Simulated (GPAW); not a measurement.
Records of electronic-structure calculations.

```xyz
13
Lattice="9.000 0.000 0.000 0.000 9.000 0.000 0.000 0.000 35.600" Properties=species:S:1:pos:R:3 subject="An In chain with a P atom bridging one bond: relaxation, then transmission at several levels" method="GPAW LCAO, PAW setups; Landauer transmission from Green's functions with principal layers (ASE), zero bias (and 2 further levels or steps)" program="GPAW 26.7.0" settings_of_one_run="DZP basis, PBE, grid spacing 0.2 Å, smearing width 0.1 eV, energies (-2, 2, 0.025) eV, broadening 0.0001 eV, 1×1×2 SCF mesh, 13 k-points along the leads, period 8.85 Å, temperature 300 K, bias (0.1, 0.2, 0.5, 1, 1.5, 2) V" cost="7 runs, 13 min in all on 1 thread of Arm Neoverse V1, shared host (the runs of this entry)" notes="The leads kept an estimated spacing and the cell its length, so the junction may be under some tension or compression. The geometry comes from the orbital basis, which tends to overbind, and kept the symmetry of the start, so a structure of lower symmetry may lie lower. The run had no spin polarisation, so a magnetic state, which chains and small molecules with open shells often have, wasn’t tested. Spin-orbit coupling is left out, which matters for the heavy atoms here. The currents use the zero-bias T(E) throughout, which holds only while the bias is small against the distance to the nearest feature." conductance="0.585 G₀" transmission_at_the_fermi_level_mean_of_the_spins="0.599" open_channels_of_the_lead_there="3"
In    4.500    4.500    1.475
In    4.500    4.500    4.425
In    4.500    4.500    7.375
In    4.500    4.500   10.325
In    4.500    4.500   13.275
In    4.499    4.500   16.187
P     6.362    4.500   17.800
In    4.499    4.500   19.413
In    4.500    4.500   22.325
In    4.500    4.500   25.275
In    4.500    4.500   28.225
In    4.500    4.500   31.175
In    4.500    4.500   34.125
```

```xyz
13
Lattice="9.000 0.000 0.000 0.000 9.000 0.000 0.000 0.000 33.200" Properties=species:S:1:pos:R:3 subject="A Sn chain with a Cu atom bridging one bond: relaxation, then transmission at several levels" method="GPAW LCAO, PAW setups; Landauer transmission from Green's functions with principal layers (ASE), zero bias (and 2 further levels or steps)" program="GPAW 26.7.0" settings_of_one_run="DZP basis, PBE, grid spacing 0.2 Å, smearing width 0.1 eV, energies (-2, 2, 0.025) eV, broadening 0.0001 eV, 1×1×3 SCF mesh, 14 k-points along the leads, period 8.25 Å, temperature 300 K, bias (0.1, 0.2, 0.5, 1, 1.5, 2) V" cost="7 runs, 14 min in all on 1 thread of Arm Neoverse V1, shared host (the runs of this entry)" notes="The leads kept an estimated spacing and the cell its length, so the junction may be under some tension or compression. The geometry comes from the orbital basis, which tends to overbind, and kept the symmetry of the start, so a structure of lower symmetry may lie lower. The run had no spin polarisation, so a magnetic state, which chains and small molecules with open shells often have, wasn’t tested. Spin-orbit coupling is left out, which matters for the heavy atoms here. The currents use the zero-bias T(E) throughout, which holds only while the bias is small against the distance to the nearest feature." conductance="2.69 G₀" transmission_at_the_fermi_level_mean_of_the_spins="2.69" thermopower="about 0 (under 1.5 μV/K)"
Sn    4.500    4.500    1.375
Sn    4.500    4.500    4.125
Sn    4.500    4.500    6.875
Sn    4.500    4.500    9.625
Sn    4.500    4.500   12.375
Sn    4.441    4.500   15.185
Cu    6.569    4.500   16.600
Sn    4.441    4.500   18.015
Sn    4.500    4.500   20.825
Sn    4.500    4.500   23.575
Sn    4.500    4.500   26.325
Sn    4.500    4.500   29.075
Sn    4.500    4.500   31.825
```

[Logs are printed without paths, hosts, clocks, repeated set-up lines and the standing remarks that a program may print on its own settings, such as how far it seeks lower states.]

[Hosts, paths, dates, database ids (printed as entryN), source tags and the programs' standing remarks are cut or masked in the printed files.]
